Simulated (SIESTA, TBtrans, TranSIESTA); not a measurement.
# Green-function transport: Mo chain with two Cu atoms in line, part 3 of 4

Aim: the current through Mo chain with two Cu atoms in line as the bias grows, with the potential solved under bias. The current runs along the third cell vector; the first and last atoms are layers of the leads.

SIESTA 5.4.2, TranSIESTA 5.4.2 and TBtrans 5.4.2; LDA, numerical atomic orbitals (SZP), PseudoDojo norm-conserving files converted to PSML; Green functions with half-infinite leads (the session's first sound run).

So far, transmission at the Fermi level: step 4 (transmission at zero bias) 1.07. Also open channels of the lead: step 4 6.00.

## 5. Self-consistent junction under bias, bias 0.3 V

This step: LDA, numerical atomic orbitals (SZP), PseudoDojo norm-conserving files converted to PSML; open system by non-equilibrium Green functions (TranSIESTA 5.4.2).

The lower lead's level is set to +0.15 eV and the upper one's to -0.15 eV. The run starts from the density of the voltage before, since a large jump in bias often fails to converge.

DEV.fdf

```
SystemLabel DEV
NumberOfAtoms 14
NumberOfSpecies 2
%block ChemicalSpeciesLabel
  1 42 Mo
  2 29 Cu
%endblock ChemicalSpeciesLabel
LatticeConstant 1.0 Ang
%block LatticeVectors
  9.000000 0.000000 0.000000
  0.000000 9.000000 0.000000
  0.000000 0.000000 31.553200
%endblock LatticeVectors
AtomicCoordinatesFormat Ang
%block AtomicCoordinatesAndAtomicSpecies
  4.500000 4.500000 1.125000 1
  4.500000 4.500000 3.375000 1
  4.500000 4.500000 5.625000 1
  4.500000 4.500000 7.875000 1
  4.500000 4.500000 10.125000 1
  4.500000 4.500000 12.375000 1
  4.500000 4.500000 14.626600 2
  4.500000 4.500000 16.926600 2
  4.500000 4.500000 19.178200 1
  4.500000 4.500000 21.428200 1
  4.500000 4.500000 23.678200 1
  4.500000 4.500000 25.928200 1
  4.500000 4.500000 28.178200 1
  4.500000 4.500000 30.428200 1
%endblock AtomicCoordinatesAndAtomicSpecies
XC.Functional LDA
XC.Authors PW92
PAO.BasisSize SZP
PAO.EnergyShift 0.01 Ry
PAO.SplitNorm 0.15
Mesh.Cutoff 300 Ry
ElectronicTemperature 300 K
Spin non-polarized
MaxSCFIterations 120
SCF.MustConverge true
SCF.DM.Tolerance 0.002
SCF.H.Tolerance 0.03 eV
TS.SCF.DM.Tolerance 0.0001
TS.SCF.H.Tolerance 3.675e-04 Ry
SCF.Mixer.Method Pulay
SCF.Mixer.Weight 0.1
SCF.Mixer.History 4
WriteMullikenPop 1
%block kgrid.MonkhorstPack
  1 0 0 0.0
  0 1 0 0.0
  0 0 5 0.0
%endblock kgrid.MonkhorstPack
%block TS.Elecs
  Left
  Right
%endblock TS.Elecs
%block TS.Elec.Left
  HS ELEC.TSHS
  DM-init bulk
  chemical-potential Left
  semi-inf-direction -A3
  electrode-position 1
  bulk true
  Eta 0.0001 eV
  Out-of-core true
  tbt.Out-of-core false
%endblock TS.Elec.Left
%block TS.Elec.Right
  HS ELEC.TSHS
  DM-init bulk
  chemical-potential Right
  semi-inf-direction +A3
  electrode-position end -1
  bulk true
  Eta 0.0001 eV
  Out-of-core true
  tbt.Out-of-core false
%endblock TS.Elec.Right
%block TS.ChemPots
  Left
  Right
%endblock TS.ChemPots
%block TS.ChemPot.Left
  mu V/2
  contour.eq
    begin
      C-Left
      T-Left
    end
%endblock TS.ChemPot.Left
%block TS.Contour.C-Left
  part circle
  from -130.0 eV + V/2 to -10 kT + V/2
  points 40
  method g-legendre
%endblock TS.Contour.C-Left
%block TS.Contour.T-Left
  part tail
  from prev to inf
  points 10
  method g-fermi
%endblock TS.Contour.T-Left
%block TS.ChemPot.Right
  mu -V/2
  contour.eq
    begin
      C-Right
      T-Right
    end
%endblock TS.ChemPot.Right
%block TS.Contour.C-Right
  part circle
  from -130.0 eV - V/2 to -10 kT - V/2
  points 40
  method g-legendre
%endblock TS.Contour.C-Right
%block TS.Contour.T-Right
  part tail
  from prev to inf
  points 10
  method g-fermi
%endblock TS.Contour.T-Right
TS.Elecs.Neglect.Principal true
TS.Contours.Eq.Pole 2.5 eV
%block TS.Contours.nEq
  neq
%endblock TS.Contours.nEq
%block TS.Contour.nEq.neq
  part line
  from -|V|/2 - 5 kT to |V|/2 + 5 kT
  delta 0.02 eV
  method mid-rule
%endblock TS.Contour.nEq.neq
SaveElectrostaticPotential true
DM.UseSaveDM true
SolutionMethod transiesta
TS.Voltage 0.3 eV
TS.SCF.dQ.Converge false
TS.Contours.nEq.Eta 0.005 eV
```

On the command line:

```console
OMP_NUM_THREADS=1 mpirun -n 2 siesta DEV.fdf > main.scf0.3.out
```

The program printed:

```text
[set-up: chosen lines alone; mixer, timer, moment and ruler lines and repeats of a warning are left out throughout]
                           *  WELCOME TO SIESTA  *
reinit: Reading from file DEV.fdf
reinit: System Label: DEV
Semicore shell(s) with  8 electrons included in the valence for Mo
Semicore shell(s) with  8 electrons included in the valence for Cu
# WARNING: This information might be incomplete!
siesta: System type = chain
initatomlists: Number of atoms, orbitals, and projectors:     14   182   252
redata: Spin configuration                          = none
redata: Mesh Cutoff                                 =   300.0000 Ry
redata: Max. number of SCF Iter                     =      120
Total number of electrons:   206.000000
siesta: k-grid: Number of k-points = 3
ts: Voltage                                         =    0.3000 Volts
ts: Electronic temperature                          =  300.000000 K
ts: Solution method                                 =    BTD
ts:           >> Electrodes <<
ts: >> Left
ts:   Semi-infinite direction for electrode         = negative wrt. E3
ts:   Chemical shift                                =    0.150000 eV
ts:   Electronic temperature                        =  300.000000 K
ts:   Bulk H, S in electrode region                 =    T
ts: >> Right
ts:   Semi-infinite direction for electrode         = positive wrt. E3
ts:   Chemical shift                                =   -0.150000 eV
ts:   Electronic temperature                        =  300.000000 K
ts:   Bulk H, S in electrode region                 =    T
ts:            >> Residual contour <<
ts:    Number of poles                              =   16
ts:    Number of poles                              =   16
ts:          >> Equilibrium contour <<
ts:         >> non-Equilibrium contour <<
 Left principal cell is perfect!
 Right principal cell is perfect!
Attempting to read DM, EDM from TSDE file... Succeeded...
                     *  WELCOME TO TRANSIESTA  *
InitMesh: MESH = 96 x 96 x 360 = 3317760
InitMesh: Mesh cutoff (required, used) =   300.000   314.456 Ry
[...]
transiesta: Charge distribution, target =    206.00000
Total charge                  [Q]  :    205.98910
Device                        [D]  :     93.14872
Left                          [E1] :    55.12236
Left                 / device [C1] :     0.85899
Right                         [E2] :    55.12236
Right                / device [C2] :     0.85902
Other                         [O]  :      0.87764
Excess charge                [dQ]  : -1.09046E-02
ts-q:         D        E1        C1        E2        C2         dQ
ts-q:    93.034    55.122     0.917    55.122     0.784 -0.142E+00
[...]
iscf     Eharris(eV)        E_KS(eV)     FreeEng(eV)     dDmax    Ef(eV) dHmax(eV)
ts-scf:    1   -39928.889620   -39936.553304   -39936.553304  0.167145 -4.258538  8.284513
ts-q:    93.069    55.122     0.604    55.122     1.102 -0.103E+00
ts-scf:    2   -39686.575084   -39865.035371   -39865.035371  0.848984 -4.258538 36.407917
ts-q:    93.759    55.122     0.917    55.122     0.871  0.670E+00
ts-scf:    3   -39950.607980   -39944.592583   -39944.592583  0.600323 -4.258538  5.353223
ts-q:    93.257    55.122     0.891    55.122     0.853  0.123E+00
ts-scf:    4   -39938.379698   -39941.818150   -39941.818150  0.088030 -4.258538  2.201522
ts-q:    93.329    55.122     0.880    55.122     0.850  0.180E+00
ts-scf:    5   -39941.592421   -39941.770448   -39941.770448  0.048576 -4.258538  1.792241
ts-q:    93.160    55.122     0.865    55.122     0.839 -0.134E-01
ts-scf:    6   -39938.960661   -39940.423695   -39940.423695  0.023811 -4.258538  0.609469
ts-q:    93.123    55.122     0.858    55.122     0.863 -0.334E-01
ts-scf:    7   -39940.921461   -39940.732165   -39940.732165  0.044154 -4.258538  0.732675
ts-q:    93.129    55.122     0.867    55.122     0.845 -0.368E-01
ts-scf:    8   -39940.266111   -39940.525422   -39940.525422  0.018779 -4.258538  0.720051
ts-q:    93.147    55.122     0.866    55.122     0.849 -0.154E-01
ts-scf:    9   -39940.898836   -39940.715670   -39940.715670  0.013037 -4.258538  0.071242
ts-q:    93.146    55.122     0.867    55.122     0.849 -0.154E-01
ts-scf:   10   -39940.793994   -39940.754926   -39940.754926  0.001838 -4.258538  0.042973
ts-q:    93.152    55.122     0.867    55.122     0.849 -0.925E-02
ts-scf:   11   -39940.833768   -39940.793740   -39940.793740  0.001935 -4.258538  0.055690
ts-q:    93.153    55.122     0.867    55.122     0.849 -0.821E-02
[... further lines left out ...]
ts-q:    93.148    55.122     0.868    55.122     0.849 -0.129E-01
ts-scf:   17   -39940.752340   -39940.761210   -39940.761210  0.000709 -4.258538  0.021759
ts-q:    93.150    55.122     0.868    55.122     0.849 -0.110E-01
ts-scf:   18   -39940.782252   -39940.771514   -39940.771514  0.000500 -4.258538  0.007369
ts-q:    93.150    55.122     0.867    55.122     0.849 -0.108E-01
ts-scf:   19   -39940.764252   -39940.767854   -39940.767854  0.000432 -4.258538  0.017837
ts-q:    93.149    55.122     0.868    55.122     0.849 -0.114E-01
ts-scf:   20   -39940.762547   -39940.765281   -39940.765281  0.000559 -4.258538  0.007077
ts-q:    93.149    55.122     0.868    55.122     0.849 -0.114E-01
ts-scf:   21   -39940.764179   -39940.764760   -39940.764760  0.000133 -4.258538  0.008037
ts-q:    93.150    55.122     0.868    55.122     0.849 -0.107E-01
ts-scf:   22   -39940.767301   -39940.765925   -39940.765925  0.000324 -4.258538  0.008643
ts-q:    93.149    55.122     0.867    55.122     0.849 -0.120E-01
ts-scf:   23   -39940.749184   -39940.757716   -39940.757716  0.000426 -4.258538  0.010339
ts-q:    93.149    55.122     0.867    55.122     0.849 -0.114E-01
ts-scf:   24   -39940.754073   -39940.755836   -39940.755836  0.000555 -4.258538  0.006844
ts-q:    93.150    55.122     0.867    55.122     0.849 -0.107E-01
ts-scf:   25   -39940.772037   -39940.763866   -39940.763866  0.000493 -4.258538  0.015456
ts-q:    93.149    55.122     0.867    55.122     0.849 -0.117E-01
ts-scf:   26   -39940.755011   -39940.759553   -39940.759553  0.000505 -4.258538  0.007594
ts-q:    93.150    55.122     0.867    55.122     0.849 -0.112E-01
ts-scf:   27   -39940.758375   -39940.758908   -39940.758908  0.000201 -4.258538  0.003012
ts-q:    93.149    55.122     0.867    55.122     0.849 -0.113E-01
ts-scf:   28   -39940.758033   -39940.758485   -39940.758485  0.000087 -4.258538  0.001761
SCF Convergence by DM+H criterion
max |DM_out - DM_in|         :     0.0000871541
max |H_out - H_in|      (eV) :     0.0017611522
     Q(TS) - Q(dev)          :    -0.0113079153
SCF cycle converged after 28 iterations
[...]
siesta: E_KS(eV) =           -33197.4217
[...]
Max    4.428816    constrained
[...]
Max    4.428816    constrained
[...]
transiesta: Charge distribution, target =    206.00000
Total charge                  [Q]  :    205.98869
Device                        [D]  :     93.14948
Left                          [E1] :    55.12236
Left                 / device [C1] :     0.86746
Right                         [E2] :    55.12236
Right                / device [C2] :     0.84938
Other                         [O]  :      0.87764
Excess charge                [dQ]  : -1.13079E-02
[...]
siesta: Final energy (eV):
siesta:  Band Struct. =   -6276.449717
siesta:       Kinetic =   12102.069669
siesta:       Hartree =   26799.220872
siesta:         Edftu =       0.000000
siesta:       Eso     =       0.000000
siesta:    Ext. field =       0.000000
siesta:         Exch. =   -4145.556939
siesta:         Corr. =    -420.846732
siesta:     Bulk bias =       0.000000
siesta:   Exch.-corr. =   -4566.403672
siesta:  Ion-electron =  -67235.770532
siesta:       Ion-ion =    -296.538060
siesta:       Ekinion =       0.000000
siesta: D3 dispersion =       0.000000
siesta:         Total =  -33197.421722
ts:         E-dN  =       0.461115
ts:     Band Stru =   -3085.691499
ts:       Kinetic =    7200.987427
ts:      Ion-elec =  -69078.025053
ts:         Total =  -39940.758485
siesta:         Fermi =      -4.258538
siesta: Atomic forces (eV/Ang):
siesta:      1    0.000000   -0.000000   -0.116748
siesta:      2    0.000000    0.000000   -0.006281
siesta:      3    0.000000    0.000000    0.140160
siesta:      4   -0.000000   -0.000000   -0.779481
siesta:      5    0.000000    0.000000    3.989371
siesta:      6    0.000000    0.000000   -4.114064
siesta:      7    0.000000   -0.000000    0.970533
siesta:      8   -0.000000   -0.000000   -0.974615
siesta:      9   -0.000000    0.000000    3.906913
siesta:     10   -0.000000    0.000000   -4.428816
siesta:     11    0.000000    0.000000    1.289886
siesta:     12    0.000000   -0.000000    0.111036
siesta:     13    0.000000   -0.000000    0.022727
siesta:     14   -0.000000   -0.000000   -0.153584
siesta: ----------------------------------------
siesta:    Tot    0.000000   -0.000000   -0.142963
[...]
WARNING: BASIS_ENTHALPY and BASIS_HARRIS_ENTHALPY files are deprecated. They will be removed in future releases.
[...]
Mulliken Atomic Populations:
Atom #   charge [q] valence [e]  Species
     1     0.000001   13.999999  Mo
     2     0.000044   13.999956  Mo
     3    -0.000771   14.000771  Mo
     4     0.005814   13.994186  Mo
     5    -0.085668   14.085668  Mo
     6    -0.322472   14.322472  Mo
     7     0.400923   18.599077  Cu
     8     0.398172   18.601828  Cu
     9    -0.315476   14.315476  Mo
    10    -0.083387   14.083387  Mo
    11     0.010864   13.989136  Mo
    12     0.003195   13.996805  Mo
    13     0.000070   13.999930  Mo
    14    -0.000001   14.000001  Mo
--------------------
 Total     0.011308
[...]
dhscf: Vacuum level (max, mean) =    0.134855   -0.118626 eV
[...]
Job completed
Job completed
```

Elapsed: 32 s, on 2 MPI ranks of Arm Neoverse V1, shared host; peak memory 0.79 GiB.

This step gave:

```yaml
excess_charge_of_the_open_region: -0.0113 e
```

The potential energy less that at 0 V, bias 0.3 V oscillates, so the rows of the table below give means over windows of 2.72 Å about each position, cut where the curve ends. Its maxima inside the range that stand out by 2 % of the span (Å: eV): 8.1: 0.148, 10.0: 0.148, 12.2: 0.156, 14.7: 0.0645, 17.7: -0.0419, 20.4: -0.102, 22.4: -0.136, 26.6: -0.141. Its minima: 5.1: 0.139, 9.1: 0.132, 11.1: 0.0997, 13.8: 0.0396, 16.9: -0.0663, 19.4: -0.156, 21.6: -0.149, 23.5: -0.150.

Electrostatic, mean over the points within 1.5 Å of the atoms' projections. Potential energy less that at 0 V, bias 0.3 V against z; means over each step:

| z (Å) | potential energy less that at 0 V, bias 0.3 V (eV) |
| --- | --- |
| 1.36 | 0.146 |
| 4.08 | 0.140 |
| 6.80 | 0.144 |
| 9.52 | 0.136 |
| 12.24 | 0.116 |
| 14.96 | 0.0325 |
| 17.68 | -0.0722 |
| 20.40 | -0.132 |
| 23.12 | -0.144 |
| 25.84 | -0.143 |
| 28.56 | -0.143 |
| 31.28 | -0.149 |

The open region is not held to a fixed charge; it ends 0.011 electron under neutrality, which is small.

## 6. Transmission and current under bias, bias 0.3 V

This step: LDA, numerical atomic orbitals (SZP), PseudoDojo norm-conserving files converted to PSML; open system by non-equilibrium Green functions (TBtrans 5.4.2).

The transmission is formed anew from the Hamiltonian under bias, and the current is its integral weighted by the difference of the leads' Fermi functions.

TBT.fdf

```
TS.Voltage 0.3 eV
%block TBT.k
  1 0 0 0.0
  0 1 0 0.0
  0 0 1 0.0
%endblock TBT.k
%block TBT.Contour.line
  from -2.0125 eV to 2.0125 eV
  delta 0.025 eV
  method mid-rule
%endblock TBT.Contour.line
TBT.T.Bulk true
TBT.DOS.Gf true
TBT.T.Eig 3
TBT.Elecs.Eta 0.0001 eV
TBT.DOS.A true
TBT.Current.Orb true
%include DEV.fdf
```

On the command line:

```console
OMP_NUM_THREADS=1 mpirun -n 2 tbtrans TBT.fdf > main.tbt0.3.out
```

The program printed:

```text
[set-up: chosen lines alone; mixer, timer, moment and ruler lines and repeats of a warning are left out throughout]
                           *  WELCOME TO TBtrans  *
reinit: Reading from file TBT.fdf
reinit: System Label: DEV
tbt: Number of transport k-points = 1
tbt: Electronic temperature (reference)             =  300.0000 K
tbt: Voltage                                        =    0.3000 Volts
tbt:           >> Electrodes <<
tbt: >> Left
tbt:   Chemical shift                               =    0.150000 eV
tbt:   Electronic temperature                       =  300.000000 K
tbt:   Electrode self-energy imaginary Eta          =  0.1000E-03 eV
tbt: >> Right
tbt:   Chemical shift                               =   -0.150000 eV
tbt:   Electronic temperature                       =  300.000000 K
tbt:   Electrode self-energy imaginary Eta          =  0.1000E-03 eV
ts:              >> TBtrans contour <<
 Left principal cell is perfect!
 Right principal cell is perfect!
Region (6): [A]-device
  [ 5 -- 10 ]
  [ 1 -- 4 ]
  [ 5 -- 7 ]
  [ 11 -- 14 ]
  [ 8 -- 10 ]
Region (3): [TRI] device region
tbt: [memory] sum of electrode and sparse: 643.797 kB
tbt: Estimated file size of DEV.TBT.nc: 2.732 MB
[...]
Currents (ensure entire Fermi function window):
Left -> Right, V [V] / I [A]: 0.300000     V / 0.124673E-04 A
Left -> Right, V [V] / P [W]: 0.300000     V / -.185541E-05 W
```

Elapsed: 2.2 s, on 2 MPI ranks; peak memory 0.19 GiB.

This step gave:

* transmission at the Fermi level: 1.072
* current: 2.49e-5 A, both spins

One spin; bias 0.3 V. The transmission by energy, zero at the mean Fermi level:

energy (eV), transmission and a bar from the least value:
```
   -2.000       0.74 ########
   -1.900       0.45 ##
   -1.800       0.37 #
   -1.700       0.33 
   -1.600       0.84 ##########
   -1.500       1.14 ###############
   -1.450       1.18 ################
   -1.400       1.14 ###############
   -1.300       1.15 ################
   -1.200       1.11 ###############
   -1.100       1.08 ##############
   -1.000       1.06 ##############
   -0.900       1.04 #############
   -0.800       1.03 #############
   -0.700       1.02 #############
   -0.600       1.02 #############
   -0.500       1.02 #############
   -0.400       1.03 #############
   -0.300       1.04 #############
   -0.200       1.05 ##############
   -0.100       1.06 ##############
    0.000       1.07 ##############
    0.100       1.09 ##############
    0.200       1.10 ###############
    0.300       1.11 ###############
    0.400       1.13 ###############
    0.500       1.14 ###############
    0.600       1.15 ################
    0.700       1.16 ################
    0.800       1.18 ################
    0.900       1.19 ################
    1.000       1.21 #################
    1.100       1.23 #################
    1.200       1.25 #################
    1.300       1.27 ##################
    1.400       1.31 ###################
    1.500       1.35 ###################
    1.600       1.41 ####################
    1.700       1.49 ######################
    1.800       1.59 ########################
    1.900       1.74 ###########################
    2.000       1.91 ##############################
```

The current is 24.9 μA for both spins, so I/V is 1.07 G0. TBtrans prints one spin, half of that. By hand: Landauer's sum over the window from -0.15 to 0.15 eV: T at five even points is 1.05, 1.06, 1.07, 1.08, 1.09, Simpson's rule gives a mean of 1.07, and I ≈ 77.48 µS × 1.07 × 0.3 V = 24.9 μA, with sharp Fermi edges.

## 7. The open system under bias, bias 0.6 V

This step: LDA, numerical atomic orbitals (SZP), PseudoDojo norm-conserving files converted to PSML; open system by non-equilibrium Green functions (TranSIESTA 5.4.2).

The bias moves on to 0.6 V from the last converged density.

Changes to DEV.fdf since step 5:

```diff
@@ -137,3 +137,3 @@
 SolutionMethod transiesta
-TS.Voltage 0.3 eV
+TS.Voltage 0.6 eV
 TS.SCF.dQ.Converge false
```

On the command line:

```console
OMP_NUM_THREADS=1 mpirun -n 2 siesta DEV.fdf > main.scf0.6.out
```

The program printed:

```text
[...]
initatomlists: Number of atoms, orbitals, and projectors:     14   182   252
siesta: k-grid: Number of k-points = 3
ts: Voltage                                         =    0.6000 Volts
Attempting to read DM, EDM from TSDE file... Succeeded...
InitMesh: MESH = 96 x 96 x 360 = 3317760
[...]
iscf     Eharris(eV)        E_KS(eV)     FreeEng(eV)     dDmax    Ef(eV) dHmax(eV)
[...]
ts-scf:   22   -39940.714033   -39940.718131   -39940.718131  0.000329 -4.258538  0.008540
ts-q:    93.152    55.122     0.874    55.122     0.839 -0.127E-01
[...]
ts-q:    93.151    55.122     0.874    55.122     0.839 -0.129E-01
ts-scf:   25   -39940.716934   -39940.715199   -39940.715199  0.000096 -4.258538  0.004136
[...]
SCF Convergence by DM+H criterion
max |DM_out - DM_in|         :     0.0000959466
max |H_out - H_in|      (eV) :     0.0041355431
     Q(TS) - Q(dev)          :    -0.0129114756
SCF cycle converged after 25 iterations
Total charge                  [Q]  :    205.98709
Excess charge                [dQ]  : -1.29115E-02
siesta:         Total =  -33197.378436
siesta:         Fermi =      -4.258538
dhscf: Vacuum level (max, mean) =    0.284855   -0.120109 eV
Job completed
```

Elapsed: 30 s, on 2 MPI ranks; peak memory 0.83 GiB.

The potential energy less that at 0 V, bias 0.6 V oscillates, so the rows of the table below give means over windows of 2.72 Å about each position, cut where the curve ends. Its maxima inside the range that stand out by 2 % of the span (Å: eV): 8.1: 0.292, 10.0: 0.294, 12.2: 0.309, 14.7: 0.127, 17.7: -0.0880, 20.4: -0.207, 22.4: -0.275, 26.6: -0.281. Its minima: 5.3: 0.276, 9.1: 0.260, 11.1: 0.196, 13.8: 0.0763, 16.9: -0.135, 19.4: -0.314, 21.6: -0.297, 23.5: -0.302.

Electrostatic, mean over the points within 1.5 Å of the atoms' projections. Table of potential energy less that at 0 V, bias 0.6 V by z; means over each step:

| z (Å) | potential energy less that at 0 V, bias 0.6 V (eV) |
| --- | --- |
| 1.36 | 0.292 |
| 4.08 | 0.279 |
| 6.80 | 0.284 |
| 9.52 | 0.269 |
| 12.24 | 0.229 |
| 14.96 | 0.0652 |
| 17.68 | -0.147 |
| 20.40 | -0.265 |
| 23.12 | -0.291 |
| 25.84 | -0.286 |
| 28.56 | -0.287 |
| 31.28 | -0.297 |

The open region is not held to a fixed charge; it ends 0.013 electron under neutrality, which is small.

(Part 3 of 4 ends here.)

[Logs are printed without paths, hosts, clocks, repeated set-up lines and the standing remarks that a program may print on its own settings, such as how far it seeks lower states.]

[Hosts, paths, dates, database ids (printed as entryN), source tags and the programs' standing remarks are cut or masked in the printed files.]

[The hand estimate by Mott's formula is printed only where it lies within 25 % of the full integral.]
